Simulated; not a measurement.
## How the conductance of TiC/MgO/NbN changes with thickness

How fast does the current through TiC/MgO/NbN fall with each added layer? The lower electrode is TiC rock salt(111), the upper one NbN rock salt(111); the barrier is MgO rock salt(111) (O and Mg faces). In the first transport cell, after relaxation, the nearest pair of electrode and barrier is C–O at 1.33 Å, along the normal, at the lower face and Nb–Mg at 3.12 Å, at a slant, at the upper one. All share a net of side 3.033 Å, which strains the lower electrode by -0.9 %, the upper one by -3.0 % and the barrier by +0.9 %, against typed lattice constants near PBE's. The first steps treat the bulk electrodes alone.

Method: PBE DFT, plane waves, PAW files, in the first sound run; inputs show where later runs differ.

**1. The structure**

The structure is trigonal, space group R-3m (No. 166). Conventional cell: a = 3.033 Å, b = 3.033 Å, c = 7.549 Å, α = 90.00°, β = 90.00°, γ = 120.00°. Ti has 6 C at 2.16 Å nearest. Nearest to C lie 6 Ti at 2.16 Å. Farther neighbours are not listed.

Structure file:

```cif
data_structure
_symmetry_space_group_name_H-M 'P 1'
_symmetry_Int_Tables_number 1
_cell_length_a 3.0330
_cell_length_b 3.0330
_cell_length_c 7.5491
_cell_angle_alpha 90.000
_cell_angle_beta 90.000
_cell_angle_gamma 120.000
_cell_volume 60.14
loop_
_atom_site_label
_atom_site_type_symbol
_atom_site_fract_x
_atom_site_fract_y
_atom_site_fract_z
_atom_site_occupancy
Ti1 Ti 0.00000 0.00000 0.00000 1
C2 C 0.33333 0.66667 0.16667 1
Ti3 Ti 0.66667 0.33333 0.33333 1
C4 C 0.00000 0.00000 0.50000 1
Ti5 Ti 0.33333 0.66667 0.66667 1
C6 C 0.66667 0.33333 0.83333 1
```

**2. Layer spacing of the electrode, electrode TiC rock salt(111)**

The electrode is held to the junction's net and relaxed along the normal; its spacing is used for the ideal lead layers.

File input.yaml:

```yaml
crystal:
  lattice:
    - [3.033, 0.0, 0.0]
    - [-1.5165, 2.6266550497, 0.0]
    - [0.0, 0.0, 7.5491143216]
  atoms:
    - { symbol: Ti, position: [0.0, 0.0, 0.0] }
    - { symbol: C, position: [0.3333333333, 0.6666666667, 0.1666666667] }
    - { symbol: Ti, position: [0.6666666667, 0.3333333333, 0.3333333333] }
    - { symbol: C, position: [0.0, 0.0, 0.5] }
    - { symbol: Ti, position: [0.3333333333, 0.6666666667, 0.6666666667] }
    - { symbol: C, position: [0.6666666667, 0.3333333333, 0.8333333333] }
kpoints:
  mp_grid: { grid: [12, 12, 4] }
scf:
  occupations: { method: fermi_dirac, width: 0.1 }
  max_iter: 150
hamiltonian:
  xc: pbe
relax:
  f_tol: 0.01
  max_steps: 40
  cell: { fix: [a, b, angles] }
```

Command:

```bash
$ dft run input.yaml --threads 4 --pin off --max-ram 12288MiB --backend cpu --events-out ev --progress --plain --runs-dir out
```

Numbers of over 12 decimals in the logs are rounded to 6 here.

Log:

```text
Engine: dft, aarch64-unknown-linux-gnu
Pseudopotentials: kind: paw
Pseudopotential: Ti, paw, valence charge 12, recommended cutoff 420 eV (normal), Ti.paw
Pseudopotential: C, paw, valence charge 4, recommended cutoff 420 eV (normal), C.paw
Functional definition: PBE
  parameter kappa = 0.804
  parameter beta = 0.066725
  exchange = pbe_x(kappa = kappa, mu = beta*pi^2/3)
  correlation = pbe_c(beta = beta)
Crystal: 6 atoms, lattice volume = 60.141 Å³
Basis set: ecut = 420 eV, 1189 PW (Γ), exchange–correlation on 48×48×108 points (8 copies of the dense FFT grid, shifted against one another)
Bands: 30, of which v1, the nominal top of the filled ones, is band 24 counted from 1 (23 counted from 0)
Symmetry: 36 space group operations
Space group: R-3m (ITA 166), of the structure as read, at distance tolerance 3.9e-5 Å
k-points: 69 of 576
Non-local potential: Ti, projectors of the file, l = 0: 3, l = 1: 2, l = 2: 3, l = 3: 1
Non-local potential: C, projectors of the file, l = 0: 2, l = 1: 2, l = 2: 1
PAW form: soft (Blöchl's): semilocal exchange-correlation on the pseudo side does not see the compensation charge
PAW one-centre angular grid: Ti, 590 points (default); XC on 64 Gauss nodes
PAW one-centre angular grid: C, 110 points (default); XC on 64 Gauss nodes
Initial density: superposition of atomic densities (neutral atoms: chi_scale 0, normalization atom), corrected by the library's trained network
Initial wavefunctions: pseudopotential atomic-orbital guess
Functional: x = pbe(κ = 0.804, μ = 0.219515), c = pbe(β = 0.066725)
SCF iter   1: F=—  HF=-8256.811144 eV  |F-HF|=—  |Δ(HF+E_count)|=         —  Δρ=3.74e-3  dr2=6.14e-3  ethr=1.77e-3  ⟨swp⟩=4.0  Hψ=7627  notcnv=0
preconditioner: auto → Kerker (q_TF=auto, 2.628 Å⁻¹)  [metal: Δε(μ)=0.061 eV  Ē_g=6.828 eV  σ=0.100 eV  W_gap=0.15  n_scr=24 (ndim 8)  ℏωp=23.5 eV  f_vac=0.000  D(μ)=0.83/eV (n_scr^D=2)]
SCF iter   2: F=—  HF=-8256.809851 eV  |F-HF|=—  |Δ(HF+E_count)|=   1.29e-3  Δρ=1.77e-3  dr2=9.75e-4  ethr=1.28e-5  ⟨swp⟩=2.0  Hψ=2859  notcnv=0
SCF iter   3: F=—  HF=-8256.809869 eV  |F-HF|=—  |Δ(HF+E_count)|=   1.82e-5  Δρ=5.32e-4  dr2=1.07e-4  ethr=2.03e-6  ⟨swp⟩=2.0  Hψ=2411  notcnv=0
SCF iter   4: F=—  HF=-8256.809867 eV  |F-HF|=—  |Δ(HF+E_count)|=   1.96e-6  Δρ=8.97e-5  dr2=2.98e-6  ethr=2.23e-7  ⟨swp⟩=2.6  Hψ=2874  notcnv=0
SCF iter   5: F=—  HF=-8256.809786 eV  |F-HF|=—  |Δ(HF+E_count)|=   8.07e-5  Δρ=1.56e-5  dr2=8.25e-8  ethr=6.22e-9  ⟨swp⟩=2.2  Hψ=2687  notcnv=0
SCF iter   6: F=-8256.809786 eV  HF=-8256.809786 eV  |F-HF|=1.11e-9  |Δ(HF+E_count)|=   4.67e-8  Δρ=2.23e-6  dr2=1.38e-9  ethr=1.72e-10  ⟨swp⟩=2.4  Hψ=6577  notcnv=0
SCF 1 converged in 6 iterations: F = -8256.809786 eV  dr2 = 1.38e-9
  greatest PAW one-centre occupation: 0.999 electrons in one spin orbital (limit 2), on the Ti atom at site 4 (counted from 0), in its partial waves of l = 0
relax step   1: F+E_penalty+E_count = -8256.80978609 eV  Δ(F+E_penalty+E_count) = +0.000e0 eV  max|allowed force component| = 1.295e-25 eV/Å  Δτ_max = 0.0000 Å  P = +3.743 GPa  Ω = 60.141 Å³  fix = [a, b, alpha, beta, gamma]  reactions: a +5.616, b +5.616 GPa  (6 SCF iters, dr2 threshold 1.00e-7 eV, accepted)
Initial density: handed on by an earlier stage of this run
Initial wavefunctions: pseudopotential atomic-orbital guess (no wavefunctions were taken with the density)
iter 1 solved again at ethr=3.09e-8 eV; its pass at ethr=3.10e-3 eV (dr2=1.48e-5 eV) is discarded
SCF iter   1: F=—  HF=-8256.809853 eV  |F-HF|=—  |Δ(HF+E_count)|=         —  Δρ=2.16e-6  dr2=1.22e-9  ethr=3.09e-8  ⟨swp⟩=3.2  Hψ=12246  notcnv=0
eigensolver tolerance schedule: the retry pair's looser diagonalisation over-reported the residual by 12139.21 of it (diagonalisation noise at 0.14 of the residual, at the tolerance the schedule requests for it); recorded, not acted on — ethr = c·dr2/N_el stays at c = 1.0e-1
preconditioner: auto → Kerker (q_TF=auto, 2.628 Å⁻¹)  [metal: Δε(μ)=0.057 eV  Ē_g=6.850 eV  σ=0.100 eV  W_gap=0.14  n_scr=24 (ndim 8)  ℏωp=23.5 eV  f_vac=0.000  D(μ)=0.81/eV (n_scr^D=2)]
SCF iter   2: F=—  HF=-8256.809786 eV  |F-HF|=—  |Δ(HF+E_count)|=   6.74e-5  Δρ=1.44e-6  dr2=5.38e-10  ethr=2.55e-12  ⟨swp⟩=3.1  Hψ=4231  notcnv=0
SCF iter   3: F=—  HF=-8256.809786 eV  |F-HF|=—  |Δ(HF+E_count)|=  6.04e-10  Δρ=5.47e-7  dr2=1.19e-10  ethr=1.12e-12  ⟨swp⟩=3.0  Hψ=4184  notcnv=0
SCF iter   4: F=-8256.809786 eV  HF=-8256.809786 eV  |F-HF|=5.46e-12  |Δ(HF+E_count)|=    0.00e0  Δρ=2.50e-7  dr2=1.48e-11  ethr=1.00e-12  ⟨swp⟩=4.0  Hψ=6184  notcnv=0
SCF 2 converged in 4 iterations: F = -8256.809786 eV  dr2 = 1.48e-11
relax step   2: F+E_penalty+E_count = -8256.80978609 eV  Δ(F+E_penalty+E_count) = -2.656e-10 eV  max|allowed force component| = 5.152e-28 eV/Å  Δτ_max = 0.0000 Å  P = +3.743 GPa  Ω = 60.141 Å³  fix = [a, b, alpha, beta, gamma]  reactions: a +5.616, b +5.616 GPa  stress off target by 3.92e-3 GPa on what of the cell is left free  SCF on the basis re-selected at this cell (its energy is not comparable with the rows above)  (4 SCF iters)
basis re-selected at this cell: Δ(F+E_penalty+E_count) = -2.656e-10 eV, ΔP = +0.000 GPa vs the last step (what re-selecting the basis moved, of the pressure what is left beyond the Pulay correction that the steps carried, after the strain that the cell walked since its last selection, with what the two solves' SCF thresholds leave and, on support functions, any second-order correction that the steps lacked; it is no  [...]
SCF converged after 4 iterations
Free energy (F): -8256.809786 eV
Harris-Foulkes:  -8256.809786 eV  (|F-HF|=5.46e-12)
Internal energy: -8256.781257 eV  (E = F + TS)
E sigma→0 (E₀):  -8256.795521 eV
Entropy (-TS):   -0.028529 eV (-4.755 meV/atom)
Fermi energy:    14.932360 eV
--- Per-component energies (eV) ---
  E_band       = -321.516825
  E_kinetic    = 1089.516981
  E_local      = -2302.222071  (includes V_loc(G=0)·N_el)
  E_nonlocal   = 96.076973
  E_hartree    = 937.246271
  E_xc         = -442.994506
  E_vxc        = -553.291112  (∫ρ·V_xc dr)
  E_paw        = -3436.008958  (= ΣΔE_a)
  E_vpaw       = -526.090606  (= ΣTr[D̂ρ^β])
  E_aug_tail   = 0.000461  (compensation charges beyond the density's cutoff)
  E_ewald      = -4198.396408
  E_smearing   = -0.028529  (= −TS)
  E_closure    = 0.000000  (closes the sum)
  Σ components = -8256.809786   (vs F -8256.809786, Δ=0.00e0)
--- Forces (eV/Å), atoms counted from 1 ---
  atom   1  Ti    -0.00000000     0.00000000     0.00000000
  atom   2  C      0.00000000     0.00000000     0.00000000
  atom   3  Ti     0.00000000    -0.00000000    -0.00000000
  atom   4  C      0.00000000     0.00000000     0.00000000
  atom   5  Ti     0.00000000     0.00000000     0.00000000
  atom   6  C     -0.00000000     0.00000000    -0.00000000
  max |Σ_I F_I| component: 2.36e-28 eV/Å
--- Stress (GPa, compression-positive) ---
        5.616378       0.000000      -0.000000
       -0.000000       5.616378      -0.000000
       -0.000000      -0.000000      -0.003922
  P = ⅓ Tr σ = 3.7429 GPa (37.429 kbar)
--- Relaxed structure (1 steps of the walk, 1 accepted, 1 SCFs on fresh bases) ---
  F+E_penalty+E_count = -8256.80978609 eV   max|allowed force component| = 5.152e-28 eV/Å   (the final SCF, on the basis selected at the relaxed cell)
  cell:  # Å, volume = 60.1411 Å³
    - [3.033000, 0.0, 0.0]
    - [-1.516500, 2.626655, 0.0]
    - [0.0, 0.0, 7.5491143216]
  atoms:
    - { symbol: Ti, position: [0.0, 0.0, 0.0] }
    - { symbol: C, position: [0.333333, 0.666667, 0.166667] }
    - { symbol: Ti, position: [0.666667, 0.333333, 0.333333] }
    - { symbol: C, position: [0.0, 0.0, 0.500000] }
    - { symbol: Ti, position: [0.333333, 0.666667, 0.666667] }
    - { symbol: C, position: [0.666667, 0.333333, 0.833333] }
```

It took 4.1 s on 4 threads of Arm Neoverse V1, shared host; peak memory 0.43 GiB.

Little changed from the start: no atom moved by 0.005 Å and no cell edge by 0.1 %.

Numbers from this step:

```
free energy  : -8256.8098 eV
Fermi energy : 14.93 eV
pressure     : 3.743 GPa
```

**3. Layer spacing of the electrode, electrode NbN rock salt(111)**

System of this step: NbN. Symmetry: R-3m, No. 166, trigonal system. Conventional cell: a = 3.033 Å, b = 3.033 Å, c = 7.814 Å, α = 90.00°, β = 90.00°, γ = 120.00°. Nearest to Nb lie 6 N at 2.18 Å. Nearest to N lie 6 Nb at 2.18 Å. Farther neighbours and most contacts between anions are not listed.

The electrode is held to the junction's net and relaxed along the normal; its spacing is used for the ideal lead layers.

input.yaml, the sections that differ from step 2:

```yaml
crystal:
  lattice:
    - [3.033, 0.0, 0.0]
    - [-1.5165, 2.6266550497, 0.0]
    - [0.0, 0.0, 7.8141180952]
  atoms:
    - { symbol: Nb, position: [0.0, 0.0, 0.0] }
    - { symbol: "N", position: [0.3333333333, 0.6666666667, 0.1666666667] }
    - { symbol: Nb, position: [0.6666666667, 0.3333333333, 0.3333333333] }
    - { symbol: "N", position: [0.0, 0.0, 0.5] }
    - { symbol: Nb, position: [0.3333333333, 0.6666666667, 0.6666666667] }
    - { symbol: "N", position: [0.6666666667, 0.3333333333, 0.8333333333] }
# kpoints, scf, hamiltonian, relax: as in step 2
```

Log:

```text
[...]
Crystal: 6 atoms, lattice volume = 62.252 Å³
Basis set: ecut = 420 eV, 1203 PW (Γ), exchange–correlation on 48×48×108 points (8 copies of the dense FFT grid, shifted against one another)
Bands: 33, of which v1, the nominal top of the filled ones, is band 27 counted from 1 (26 counted from 0)
Symmetry: 36 space group operations
[...]
k-points: 69 of 576
[...]
SCF iter   1: F=—  HF=-14814.509583 eV  |F-HF|=—  |Δ(HF+E_count)|=         —  Δρ=2.30e-3  dr2=1.55e-3  ethr=1.77e-3  ⟨swp⟩=5.2  Hψ=19973  notcnv=0  defer=22
automatic band count: the SCF goes on with 39 bands, as 33 were too few: the levels above may hold too much charge
[...]
SCF iter   2: F=—  HF=-14814.508975 eV  |F-HF|=—  |Δ(HF+E_count)|=   6.08e-4  Δρ=1.44e-3  dr2=7.94e-4  ethr=2.87e-6  ⟨swp⟩=2.0  Hψ=4719  notcnv=0  defer=24
[...]
SCF iter   6: F=-14814.509196 eV  HF=-14814.509196 eV  |F-HF|=6.59e-9  |Δ(HF+E_count)|=   1.18e-8  Δρ=3.96e-6  dr2=9.98e-9  ethr=1.85e-10  ⟨swp⟩=4.0  Hψ=7449  notcnv=0
SCF 1 converged in 6 iterations: F = -14814.509196 eV  dr2 = 9.98e-9
[...]
relax step   1: F+E_penalty+E_count = -14814.50919574 eV  Δ(F+E_penalty+E_count) = +0.000e0 eV  max|allowed force component| = 4.271e-27 eV/Å  Δτ_max = 0.0000 Å  P = +13.820 GPa  Ω = 62.252 Å³  fix = [a, b, alpha, beta, gamma]  reactions: a +16.702, b +16.702 GPa  (6 SCF iters, dr2 threshold 1.00e-7 eV, accepted)
Crystal: 6 atoms, lattice volume = 63.574 Å³
Basis set: ecut = 420 eV, 1215 PW (Γ), exchange–correlation on 48×48×108 points (8 copies of the dense FFT grid, shifted against one another)
Bands: 39, of which v1, the nominal top of the filled ones, is band 27 counted from 1 (26 counted from 0)
[...]
SCF iter   6: F=-14814.533674 eV  HF=-14814.533674 eV  |F-HF|=3.89e-10  |Δ(HF+E_count)|=   4.00e-9  Δρ=2.13e-6  dr2=2.34e-9  ethr=1.66e-10  ⟨swp⟩=1.8  Hψ=7590  notcnv=0
SCF 2 converged in 6 iterations: F = -14814.533674 eV  dr2 = 2.34e-9
relax step   2: F+E_penalty+E_count = -14814.53367416 eV  Δ(F+E_penalty+E_count) = -2.448e-2 eV  max|allowed force component| = 6.343e-27 eV/Å  Δτ_max = 0.0000 Å  P = +6.450 GPa  Ω = 63.574 Å³  energy of the carried Pulay correction = -3.571e-3 eV  fix = [a, b, alpha, beta, gamma]  reactions: a +10.207, b +10.207 GPa  (6 SCF iters, dr2 threshold 6.00e-7 eV, accepted)
Crystal: 6 atoms, lattice volume = 63.420 Å³
[...]
SCF iter   6: F=-14814.534631 eV  HF=-14814.534631 eV  |F-HF|=1.82e-12  |Δ(HF+E_count)|=  1.66e-10  Δρ=3.06e-7  dr2=3.82e-11  ethr=3.01e-12  ⟨swp⟩=1.0  Hψ=7089  notcnv=0
SCF 3 converged in 6 iterations: F = -14814.534631 eV  dr2 = 3.82e-11
relax step   3: F+E_penalty+E_count = -14814.53463078 eV  Δ(F+E_penalty+E_count) = -9.566e-4 eV  max|allowed force component| = 3.254e-27 eV/Å  Δτ_max = 0.0000 Å  P = +7.268 GPa  Ω = 63.420 Å³  energy of the carried Pulay correction = -3.158e-3 eV  fix = [a, b, alpha, beta, gamma]  reactions: a +10.934, b +10.934 GPa  (6 SCF iters, dr2 threshold 6.00e-7 eV, accepted)
[...]
relax step   4: F+E_penalty+E_count = -14814.53465880 eV  Δ(F+E_penalty+E_count) = -2.802e-5 eV  max|allowed force component| = 8.601e-27 eV/Å  Δτ_max = 0.0000 Å  P = +7.320 GPa  Ω = 63.410 Å³  energy of the carried Pulay correction = -3.132e-3 eV  fix = [a, b, alpha, beta, gamma]  reactions: a +10.980, b +10.980 GPa  (6 SCF iters, dr2 threshold 1.00e-8 eV, accepted)
[...]
relax step   5: F+E_penalty+E_count = -14814.53832951 eV  Δ(F+E_penalty+E_count) = -3.671e-3 eV  max|allowed force component| = 3.469e-28 eV/Å  Δτ_max = 0.0000 Å  P = +7.403 GPa  Ω = 63.410 Å³  fix = [a, b, alpha, beta, gamma]  reactions: a +11.024, b +11.024 GPa  stress off target by 1.60e-1 GPa on what of the cell is left free  SCF on the basis re-selected at this cell (its energy is not comparable with the rows above)  (8 SCF iters)
[...]
relax step   6: F+E_penalty+E_count = -14814.53827689 eV  Δ(F+E_penalty+E_count) = +5.262e-5 eV  max|allowed force component| = 4.014e-27 eV/Å  Δτ_max = 0.0000 Å  P = +7.274 GPa  Ω = 63.434 Å³  energy of the carried Pulay correction = -6.492e-5 eV  fix = [a, b, alpha, beta, gamma]  reactions: a +10.910, b +10.910 GPa  (6 SCF iters, dr2 threshold 6.39e-8 eV, accepted)
[...]
SCF iter   7: F=-14814.538326 eV  HF=-14814.538326 eV  |F-HF|=0.00e0  |Δ(HF+E_count)|=  1.82e-12  Δρ=3.46e-9  dr2=3.79e-15  ethr=1.00e-12  ⟨swp⟩=1.3  Hψ=5693  notcnv=0
SCF 7 converged in 7 iterations: F = -14814.538326 eV  dr2 = 3.79e-15
relax step   7: F+E_penalty+E_count = -14814.53832581 eV  Δ(F+E_penalty+E_count) = -4.892e-5 eV  max|allowed force component| = 6.162e-28 eV/Å  Δτ_max = 0.0000 Å  P = +7.274 GPa  Ω = 63.434 Å³  fix = [a, b, alpha, beta, gamma]  reactions: a +10.910, b +10.910 GPa  stress off target by 4.07e-3 GPa on what of the cell is left free  SCF on the basis re-selected at this cell (its energy is not comparable with the rows above)  (7 SCF iters)
[...]
SCF converged after 7 iterations
Free energy (F): -14814.538326 eV
[...]
Internal energy: -14814.432506 eV  (E = F + TS)
E sigma→0 (E₀):  -14814.485416 eV
Entropy (-TS):   -0.105820 eV (-17.637 meV/atom)
Fermi energy:    20.602033 eV
[...]
--- Stress (GPa, compression-positive) ---
       10.909634       0.000000      -0.000000
        0.000000      10.909634      -0.000000
        0.000000      -0.000000       0.004072
  P = ⅓ Tr σ = 7.2744 GPa (72.744 kbar)
--- Relaxed structure (5 steps of the walk, 5 accepted, 2 SCFs on fresh bases) ---
[...]
cell:  # Å, volume = 63.4342 Å³
    - [3.033000, 0, 0]
    - [-1.516500, 2.626655, 0]
    - [0, 0, 7.962479]
  atoms:
    - { symbol: Nb, position: [0, 0, 0] }
    - { symbol: N, position: [0.333333, 0.666667, 0.166667] }
    - { symbol: Nb, position: [0.666667, 0.333333, 0.333333] }
    - { symbol: N, position: [0, 0, 0.500000] }
    - { symbol: Nb, position: [0.333333, 0.666667, 0.666667] }
    - { symbol: N, position: [0.666667, 0.333333, 0.833333] }
```

Run time: 15 s. Hardware: 4 threads; peak memory 0.46 GiB.

The steps of the relaxation:

| step | energy less that of the first step (eV) | largest force component (eV/Å) | pressure (GPa) | volume (Å³) |
| --- | --- | --- | --- | --- |
| 1 | 0.0000 | 0.0000 | 13.82 | 62.25 |
| 2 | -0.0245 | 0.0000 | 6.45 | 63.57 |
| 3 | -0.0254 | 0.0000 | 7.27 | 63.42 |
| 4 | -0.0255 | 0.0000 | 7.32 | 63.41 |
| 5* | -0.0291 | 0.0000 | 7.40 | 63.41 |
| 6 | -0.0291 | 0.0000 | 7.27 | 63.43 |
| 7* | -0.0291 | 0.0000 | 7.27 | 63.43 |

Relaxation steps marked * repeat the geometry before them on a plane-wave basis chosen anew for their cell, so energy and pressure can jump there.

The run keeps the 36 symmetry operations that it works with, so distortions that break them were not tested.

```
conventional cell, symmetrised  before  after  change
                         a (Å)   3.033  3.033  +0.0 %
                         b (Å)   3.033  3.033  +0.0 %
                         c (Å)   7.814  7.962  +1.9 %
              volume (Å³/atom)   10.38  10.57  +1.9 %
```

Final coordinates:

```xyz
6
Lattice="3.0330 0.0000 0.0000 -1.5165 2.6267 0.0000 0.0000 0.0000 7.9625" Properties=species:S:1:pos:R:3 pbc="T T T"
Nb    0.0000    0.0000    0.0000
N     0.0000    1.7511    1.3271
Nb    1.5165    0.8756    2.6542
N     0.0000    0.0000    3.9812
Nb    0.0000    1.7511    5.3083
N     1.5165    0.8756    6.6354
```

Numbers from this step:

```
free energy  : -14814.5383 eV
Fermi energy : 20.60 eV
pressure     : 7.274 GPa
```

The cell grew by 1.9 % in volume.

[end of part 1 of 7]

[Logs are printed without paths, hosts, clocks, repeated set-up lines and the standing remarks that a program may print on its own settings, such as how far it seeks lower states.]

[Hosts, paths, dates, database ids (printed as entryN), source tags and the programs' standing remarks are cut or masked in the printed files.]
